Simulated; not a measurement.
# Y on Al(100): change of the work function

Wanted: Δφ(θ) for Y/Al(100), starting from the hollow site.

Main program and level: unnamed code; plane-wave DFT, PBE, built-in PAW.

Report form: the programs' logs are mostly left out.

### Step 1. Set-up

The cell holds 4 atoms: 4 Al. Its edges and angles: a = 2.864 Å, b = 2.864 Å, c = 24.075 Å, α = 90.0°, β = 90.0°, γ = 90.0°. Vacuum lies along c.

Coordinates:

```cif
data_structure
_symmetry_space_group_name_H-M 'P 1'
_symmetry_Int_Tables_number 1
_cell_length_a 2.8638
_cell_length_b 2.8638
_cell_length_c 24.0750
_cell_angle_alpha 90.000
_cell_angle_beta 90.000
_cell_angle_gamma 90.000
_cell_volume 197.45
loop_
_atom_site_label
_atom_site_type_symbol
_atom_site_fract_x
_atom_site_fract_y
_atom_site_fract_z
_atom_site_occupancy
Al1 Al 0.50000 0.50000 0.37383 1
Al2 Al 0.00000 0.00000 0.45794 1
Al3 Al 0.50000 0.50000 0.54206 1
Al4 Al 0.00000 0.00000 0.62617 1
```

### Step 2. The clean slab

The bare slab comes first, as the zero from which every change is counted. The two lowest layers are held at bulk places and the upper ones relax. The dipole correction removes the false field that a one-sided slab makes across the periodic vacuum, so each face gets a flat vacuum level of its own.

input.yaml reads:

```yaml
crystal:
  lattice:
    - [2.8637824638, 0.0, 0.0]
    - [0.0, 2.8637824638, 0.0]
    - [0.0, 0.0, 24.075]
  atoms:
    - { symbol: Al, position: [0.5, 0.5, 0.3738317757] }
    - { symbol: Al, position: [0.0, 0.0, 0.4579439252] }
    - { symbol: Al, position: [0.5, 0.5, 0.5420560748] }
    - { symbol: Al, position: [0.0, 0.0, 0.6261682243] }
kpoints:
  mp_grid: { grid: [12, 12, 1] }
hamiltonian:
  xc: pbe
scf:
  occupations: { method: fermi_dirac, width: 0.1 }
  convergence: { dr2_threshold: 1.0e-08 }
efield:
  axis: 3
  dipole_correction: true
  ramp_position: 0.97
  ramp_width: 0.06
relax:
  f_tol: 0.02
  max_steps: 60
  constraints: [{ sites: [0, 1] }]
output:
  write_potential: true
  write_density: true
  volumetric_format: npy
```

Started as:

```console
$ dft run input.yaml --threads 2 --pin off --max-ram 4096MiB --backend cpu --events-out ev --progress --plain --runs-dir out
```

The job ended after 8.8 s (2 threads of Intel Xeon Platinum 8259CL at 2.50GHz (Skylake/Cascade Lake), shared host; peak memory 0.44 GiB).

The steps of the relaxation:

| step | energy less that of the first step (eV) | largest force component (eV/Å) |
| --- | --- | --- |
| 1 | 0.0000 | 0.0860 |
| 2 | -0.0007 | 0.0199 |

Forces are held to the 8 operations that the run works with; a distortion that breaks them can't arise in this run.

The atoms that moved most (Å):

| atom | dx | dy | dz | length |
| --- | --- | --- | --- | --- |
| Al3 | 0.000 | 0.000 | -0.016 | 0.016 |
| Al4 | 0.000 | 0.000 | 0.011 | 0.011 |

Final coordinates:

```xyz
4
Lattice="2.8638 0.0000 0.0000 0.0000 2.8638 0.0000 0.0000 0.0000 24.0750" Properties=species:S:1:pos:R:3
Al    1.4319    1.4319    9.0000
Al    0.0000    0.0000   11.0250
Al    1.4319    1.4319   13.0343
Al    0.0000    0.0000   15.0859
```

Numbers from this step:

- energy at zero smearing: -2149.0408 eV
- work function, upper face: 4.293 eV
- dipole along the normal: 3.97e-4 e·Å

Running mean over 2.025 Å of the planar mean; the ramp of the sawtooth is left out. Table of electron's electrostatic potential energy less the Fermi level by z:

| z (Å) | electron's electrostatic potential energy less the Fermi level (eV) |
| --- | --- |
| 3.0 | 4.30 |
| 3.5 | 4.30 |
| 4.0 | 4.30 |
| 4.5 | 4.30 |
| 5.0 | 4.30 |
| 5.5 | 4.28 |
| 6.0 | 4.23 |
| 6.5 | 4.06 |
| 7.0 | 3.50 |
| 7.5 | 1.87 |
| 8.0 | -0.524 |
| 8.5 | -2.83 |
| 9.0 | -4.18 |
| 9.5 | -4.50 |
| 10.0 | -4.56 |
| 10.5 | -4.57 |
| 11.0 | -4.58 |
| 11.5 | -4.61 |
| 12.0 | -4.62 |
| 12.5 | -4.61 |
| 13.0 | -4.56 |
| 13.5 | -4.49 |
| 14.0 | -4.45 |
| 14.5 | -4.42 |
| 15.0 | -4.25 |
| 15.5 | -3.15 |
| 16.0 | -0.942 |
| 16.5 | 1.48 |
| 17.0 | 3.30 |
| 17.5 | 4.00 |
| 18.0 | 4.21 |
| 18.5 | 4.27 |
| 19.0 | 4.29 |
| 19.5 | 4.29 |
| 20.0 | 4.29 |
| 20.5 | 4.29 |
| 21.0 | 4.29 |

The relaxation took 2 steps and lowered the energy by 7.4e-4 eV; the largest force on the free atoms ends at 0.020 eV/Å.

The work function of the upper face is 4.29 eV.

### Step 3. The covered slab, k-mesh 4×4×1, coverage 0.111 ML

System of this step: YAl36 (Y/Al(100)). The cell holds 37 atoms: 36 Al and 1 Y. Its edges and angles: a = 8.591 Å, b = 8.591 Å, c = 26.568 Å, α = 90.0°, β = 90.0°, γ = 90.0°. Vacuum lies along c.

The clean slab as it ended is repeated in the plane and the adsorbate is set on one face; the cell's size fixes the coverage, and the k-mesh shrinks with it to keep the sampling density about even. Adsorbate and upper layers relax, since the dipole depends on the height.

input.yaml reads:

```yaml
crystal:
  lattice:
    - [8.5913473914, 0.0, 0.0]
    - [0.0, 8.5913473914, 0.0]
    - [0.0, 0.0, 26.5679268843]
  atoms:
    - { symbol: Al, position: [0.1666666667, 0.1666666667, 0.3387543198] }
    - { symbol: Al, position: [0.0, 0.0, 0.4149740417] }
    - { symbol: Al, position: [0.1666666667, 0.1666666667, 0.4906040429] }
    - { symbol: Al, position: [0.0, 0.0, 0.5678233875] }
    - { symbol: Al, position: [0.1666666667, 0.5, 0.3387543198] }
    - { symbol: Al, position: [0.0, 0.3333333333, 0.4149740417] }
    - { symbol: Al, position: [0.1666666667, 0.5, 0.4906040429] }
    - { symbol: Al, position: [0.0, 0.3333333333, 0.5678233875] }
[... 24 atom lines left out ...]
    - { symbol: Al, position: [0.8333333333, 0.8333333333, 0.3387543198] }
    - { symbol: Al, position: [0.6666666667, 0.6666666667, 0.4149740417] }
    - { symbol: Al, position: [0.8333333333, 0.8333333333, 0.4906040429] }
    - { symbol: Al, position: [0.6666666667, 0.6666666667, 0.5678233875] }
    - { symbol: "Y", position: [0.1666666667, 0.1666666667, 0.6612456802] }
kpoints:
  mp_grid: { grid: [4, 4, 1] }
hamiltonian:
  xc: pbe
scf:
  occupations: { method: fermi_dirac, width: 0.1 }
  convergence: { dr2_threshold: 1.0e-08 }
efield:
  axis: 3
  dipole_correction: true
  ramp_position: 0.97
  ramp_width: 0.06
relax:
  f_tol: 0.02
  max_steps: 60
  constraints:
    - { sites: [0, 1, 4, 5, 8, 9, 12, 13, 16, 17, 20, 21, 24, 25, 28, 29, 32, 33] }
output:
  write_potential: true
  write_density: true
  volumetric_format: npy
```

Elapsed: 6.5 min, on 2 threads; peak memory 2.6 GiB; 12 min of CPU time.

The steps of the relaxation:

| step | energy less that of the first step (eV) | largest force component (eV/Å) |
| --- | --- | --- |
| 1 | 0.0000 | 1.7313 |
| 2 | -0.2995 | 1.0003 |
| 3 | -0.4111 | 0.1175 |
| 4 | -0.4350 | 0.0529 |
| 5 | -0.4365 | 0.0094 |

The run keeps the 8 symmetry operations that it works with, so distortions that break them were not tested.

The atoms that moved most (Å):

| atom | dx | dy | dz | length |
| --- | --- | --- | --- | --- |
| Y37 | 0.000 | 0.000 | -0.481 | 0.481 |
| Al4 | -0.069 | -0.069 | -0.019 | 0.100 |
| Al16 | 0.069 | -0.069 | -0.019 | 0.100 |
| Al8 | -0.069 | 0.069 | -0.019 | 0.100 |
| Al20 | 0.069 | 0.069 | -0.019 | 0.100 |
| Al3 | 0.000 | 0.000 | 0.079 | 0.079 |
| Al19 | 0.010 | 0.010 | -0.001 | 0.014 |
| Al31 | -0.010 | 0.010 | -0.001 | 0.014 |

The relaxed structure:

```
Al Y
1.0
     8.59135    0.00000    0.00000
     0.00000    8.59135    0.00000
     0.00000    0.00000   26.56793
Al Y
36 1
Cartesian
  1.4319 1.4319 9.0000
  0.0000 0.0000 11.0250
  1.4319 1.4319 13.1138
  -0.0693 -0.0693 15.0667
  1.4319 4.2957 9.0000
  0.0000 2.8638 11.0250
  1.4319 4.3048 13.0328
  -0.0693 2.9331 15.0667
  1.4319 7.1595 9.0000
  0.0000 5.7276 11.0250
  1.4319 7.1504 13.0328
  0.0046 5.7276 15.0953
  4.2957 1.4319 9.0000
  2.8638 0.0000 11.0250
  4.3048 1.4319 13.0328
  2.9331 -0.0693 15.0667
  4.2957 4.2957 9.0000
  2.8638 2.8638 11.0250
  4.3052 4.3052 13.0331
  2.9331 2.9331 15.0667
  4.2957 7.1595 9.0000
  2.8638 5.7276 11.0250
  4.3052 7.1499 13.0331
  2.8592 5.7276 15.0953
  7.1595 1.4319 9.0000
  5.7276 0.0000 11.0250
  7.1504 1.4319 13.0328
  5.7276 0.0046 15.0953
  7.1595 4.2957 9.0000
  5.7276 2.8638 11.0250
  7.1499 4.3052 13.0331
  5.7276 2.8592 15.0953
  7.1595 7.1595 9.0000
  5.7276 5.7276 11.0250
  7.1499 7.1499 13.0331
  5.7276 5.7276 15.0978
  1.4319 1.4319 17.0867
```

Numbers from this step:

```
energy at zero smearing        : -23189.4832 eV
work function, upper face      : 2.700 eV
work function, lower face      : 4.314 eV
dipole along the normal        : 0.6583 e·Å
step between the vacuum levels : -1.614 eV
```

Running mean over 2.025 Å of the planar mean; the ramp of the sawtooth is left out. Electron's electrostatic potential energy less the Fermi level against z:

| z (Å) | electron's electrostatic potential energy less the Fermi level (eV) |
| --- | --- |
| 3.5 | 4.31 |
| 4.0 | 4.31 |
| 4.5 | 4.31 |
| 5.0 | 4.31 |
| 5.5 | 4.30 |
| 6.0 | 4.25 |
| 6.5 | 4.08 |
| 7.0 | 3.51 |
| 7.5 | 1.90 |
| 8.0 | -0.491 |
| 8.5 | -2.79 |
| 9.0 | -4.16 |
| 9.5 | -4.48 |
| 10.0 | -4.54 |
| 10.5 | -4.56 |
| 11.0 | -4.56 |
| 11.5 | -4.57 |
| 12.0 | -4.57 |
| 12.5 | -4.56 |
| 13.0 | -4.54 |
| 13.5 | -4.50 |
| 14.0 | -4.48 |
| 14.5 | -4.44 |
| 15.0 | -4.27 |
| 15.5 | -3.40 |
| 16.0 | -1.79 |
| 16.5 | -0.146 |
| 17.0 | 1.06 |
| 17.5 | 1.49 |
| 18.0 | 1.86 |
| 18.5 | 2.29 |
| 19.0 | 2.55 |
| 19.5 | 2.64 |
| 20.0 | 2.68 |
| 20.5 | 2.69 |
| 21.0 | 2.70 |
| 21.5 | 2.70 |
| 22.0 | 2.70 |
| 22.5 | 2.70 |
| 23.0 | 2.70 |

The relaxation took 5 steps and lowered the energy by 0.44 eV; the largest force on the free atoms ends at 0.0094 eV/Å.

The covered face has 2.70 eV, -1.59 eV against the clean one; the bare back face has moved by +0.01 eV, a measure of how thin the slab is.

### Step 4. The covered slab, k-mesh 6×6×1, coverage 0.25 ML

System of this step: YAl16 (Y/Al(100)). The cell holds 17 atoms: 16 Al and 1 Y. Its edges and angles: a = 5.728 Å, b = 5.728 Å, c = 26.568 Å, α = 90.0°, β = 90.0°, γ = 90.0°. Vacuum lies along c.

Another coverage, to see how the dipoles act on each other as their distance changes.

input.yaml reads:

```yaml
crystal:
  lattice:
    - [5.7275649276, 0.0, 0.0]
    - [0.0, 5.7275649276, 0.0]
    - [0.0, 0.0, 26.5679268843]
  atoms:
    - { symbol: Al, position: [0.25, 0.25, 0.3387543198] }
    - { symbol: Al, position: [0.0, 0.0, 0.4149740417] }
    - { symbol: Al, position: [0.25, 0.25, 0.4906040429] }
    - { symbol: Al, position: [0.0, 0.0, 0.5678233875] }
    - { symbol: Al, position: [0.25, 0.75, 0.3387543198] }
    - { symbol: Al, position: [0.0, 0.5, 0.4149740417] }
    - { symbol: Al, position: [0.25, 0.75, 0.4906040429] }
    - { symbol: Al, position: [0.0, 0.5, 0.5678233875] }
    - { symbol: Al, position: [0.75, 0.25, 0.3387543198] }
    - { symbol: Al, position: [0.5, 0.0, 0.4149740417] }
    - { symbol: Al, position: [0.75, 0.25, 0.4906040429] }
    - { symbol: Al, position: [0.5, 0.0, 0.5678233875] }
    - { symbol: Al, position: [0.75, 0.75, 0.3387543198] }
    - { symbol: Al, position: [0.5, 0.5, 0.4149740417] }
    - { symbol: Al, position: [0.75, 0.75, 0.4906040429] }
    - { symbol: Al, position: [0.5, 0.5, 0.5678233875] }
    - { symbol: "Y", position: [0.25, 0.25, 0.6612456802] }
kpoints:
  mp_grid: { grid: [6, 6, 1] }
hamiltonian:
  xc: pbe
scf:
  occupations: { method: fermi_dirac, width: 0.1 }
  convergence: { dr2_threshold: 1.0e-08 }
efield:
  axis: 3
  dipole_correction: true
  ramp_position: 0.97
  ramp_width: 0.06
relax:
  f_tol: 0.02
  max_steps: 60
  constraints: [{ sites: [0, 1, 4, 5, 8, 9, 12, 13] }]
output:
  dos: { projected: true, e_range: [-8, 4] }
  write_potential: true
  write_density: true
  volumetric_format: npy
  elf: true
```

The job ended after 2.1 min (2 threads; peak memory 1.2 GiB).

Relaxation path:

| step | energy less that of the first step (eV) | largest force component (eV/Å) |
| --- | --- | --- |
| 1 | 0.0000 | 1.4319 |
| 2 | -0.2290 | 0.6281 |
| 3 | -0.2703 | 0.2531 |
| 4 | -0.2758 | 0.0423 |
| 5 | -0.2762 | 0.0103 |

The run keeps the 8 symmetry operations that it works with, so distortions that break them were not tested.

The atoms that moved most (Å):

| atom | dx | dy | dz | length |
| --- | --- | --- | --- | --- |
| Y17 | 0.000 | 0.000 | -0.360 | 0.360 |
| Al3 | 0.000 | 0.000 | 0.045 | 0.045 |
| Al4 | -0.026 | -0.026 | -0.003 | 0.037 |
| Al8 | -0.026 | 0.026 | -0.003 | 0.037 |
| Al12 | 0.026 | -0.026 | -0.003 | 0.037 |
| Al16 | 0.026 | 0.026 | -0.003 | 0.037 |
| Al15 | 0.000 | 0.000 | 0.010 | 0.010 |

Final coordinates:

```
Al Y
1.0
     5.72756    0.00000    0.00000
     0.00000    5.72756    0.00000
     0.00000    0.00000   26.56793
Al Y
16 1
Direct
  0.25000 0.25000 0.33875
  0.00000 0.00000 0.41497
  0.25000 0.25000 0.49229
  0.99539 0.99539 0.56770
  0.25000 0.75000 0.33875
  0.00000 0.50000 0.41497
  0.25000 0.75000 0.49059
  0.99539 0.50461 0.56770
  0.75000 0.25000 0.33875
  0.50000 0.00000 0.41497
  0.75000 0.25000 0.49059
  0.50461 0.99539 0.56770
  0.75000 0.75000 0.33875
  0.50000 0.50000 0.41497
  0.75000 0.75000 0.49097
  0.50461 0.50461 0.56770
  0.25000 0.25000 0.64771
```

This step gave:

```yaml
energy_at_zero_smearing: -12444.2266 eV
work_function_upper_face: 2.569 eV
work_function_lower_face: 4.310 eV
dipole_along_the_normal: 0.3156 e·Å
step_between_the_vacuum_levels: -1.741 eV
```

The density of states has structure finer than the step of the table below, so its rows give means over 0.25 eV, whole bins alone (the curve runs from -8 to 1.98 eV). Peaks (eV: height): -1.140: 16.6, 0.360: 17.3, 0.660: 18.8, 1.080: 22.4, 1.140: 25.3, 1.230: 17.6, 1.440: 15.9.

Table of density of states by energy, zero at the Fermi level; means over each step:

| energy (eV) | density of states (states/eV a cell) |
| --- | --- |
| -7.75 | 2.92 |
| -7.50 | 2.47 |
| -7.25 | 4.25 |
| -7.00 | 3.40 |
| -6.75 | 3.64 |
| -6.50 | 4.13 |
| -6.25 | 5.03 |
| -6.00 | 5.90 |
| -5.75 | 3.81 |
| -5.50 | 2.88 |
| -5.25 | 4.14 |
| -5.00 | 4.03 |
| -4.75 | 5.53 |
| -4.50 | 6.05 |
| -4.25 | 6.16 |
| -4.00 | 5.54 |
| -3.75 | 6.00 |
| -3.50 | 3.23 |
| -3.25 | 5.37 |
| -3.00 | 9.08 |
| -2.75 | 6.14 |
| -2.50 | 6.06 |
| -2.25 | 9.22 |
| -2.00 | 6.06 |
| -1.75 | 6.71 |
| -1.50 | 7.31 |
| -1.25 | 8.72 |
| -1.00 | 7.48 |
| -0.75 | 8.80 |
| -0.50 | 8.64 |
| -0.25 | 7.45 |
| 0.00 | 9.29 |
| 0.25 | 10.9 |
| 0.50 | 11.8 |
| 0.75 | 11.7 |
| 1.00 | 11.8 |
| 1.25 | 12.5 |
| 1.50 | 11.6 |
| 1.75 | 11.1 |

Projected DOS per atom over height of the atomic layer and energy from the Fermi level. Layers: Al4 Al4 Al4 Al4 Y from below.

Ten even steps from '_' (0.03 states/eV) to '@' (3.87 states/eV), each cell a mean:
```
..____..##
........@@
..____..@@
..____..%%
..____..**
........::
..____....
..____....
..____....
..__......
__......__
______..__
__________
__________
__________
__________
__________
__________
__________
__________
__________
__________
```
Columns: height of the atomic layer (Å) from 9 to 17.2; rows upwards: energy from the Fermi level (eV) from -7.96 to 1.95.

Valence density in the ca plane at fractional y = 0.250, with atoms of Al and Y within 0.2 Å of it. It is the smooth field of the valence electrons, not physical close to the nuclei.

Ten steps, logarithmic in the rise over the least value, from '0' (0.0 e/Å³) to '9' (3.6 e/Å³), each cell a mean:
```
23444434433344443333333221110000000000000000
33334433333443344333332211000000000000000000
33223433333432234333222110000000000000000000
33223333333432233332221110000000000000000000
33223433333432234333222110000000000000000000
33334433333443344333332211000000000000000000
23444434433344443333333221110000000000000000
23444334443344443333433333221000000000000000
33444433333344444333333456642100000000000000
33333433333443334333334689974210000000000000
33223333333432223333334799985210000000000000
33223333333432223333334799985210000000000000
33333433333443334333334689974210000000000000
33444433333344444333333456642100000000000000
23444334443344443334433333221000000000000000
```
Columns run along c (16.0 Å, from fractional 0.31 to 0.91 of the cell), rows up along a (5.7 Å). Atoms in or near the plane, at fractional coordinates: Al at (0.34, 0.25), Al at (0.49, 0.25), Al at (0.34, 0.75), Al at (0.49, 0.75), Y at (0.65, 0.25).

ELF in the ca plane at fractional y = 0.250, with atoms of Al and Y within 0.2 Å of it. It is the smooth field of the valence electrons, not physical close to the nuclei.

Ten even steps from '0' (0.00) to '9' (0.84), each cell a mean:
```
89987667766677777666776420000122221100000000
99656765556775467654554321101111111000000000
95112554335631026543222211111111100000000000
83341443235511205532211111001111000000000000
95112554335631026543222211111111100000000000
98766665556765567654554321101112111000000000
89987667766677777666776420000122221100000000
89987677776677776667776311100123332210000000
99877766666677777666663246641113443211000000
97324654445653246644432599983112444321000000
93221453334631104543211897895102444321000000
93221453334631104543211897895102444321000000
97324654445662246644432599983112444321000000
99987766666677777666663246641113443211000000
88987677776677776667776310000123332210000000
```
Columns run along c (16.0 Å, from fractional 0.31 to 0.91 of the cell), rows up along a (5.7 Å). Atoms in or near the plane, at fractional coordinates: Al at (0.34, 0.25), Al at (0.49, 0.25), Al at (0.34, 0.75), Al at (0.49, 0.75), Y at (0.65, 0.25).

[end of part 1 of 2]

[Logs are printed without paths, hosts, clocks, repeated set-up lines and the standing remarks that a program may print on its own settings, such as how far it seeks lower states.]

[Hosts, paths, dates, database ids (printed as entryN), source tags and the programs' standing remarks are cut or masked in the printed files.]

[Maps of the electrostatic potential energy from the program leave out the sawtooth potential of an applied field or a dipole correction, so their vacuum need not be flat; planar profiles and work functions include it.]

[The density of states shown here was stored with 400 of the rows of the run's finer table, so its peaks can read low, often by over a quarter, or be missed, and its means over a window can be off by a tenth or more.]
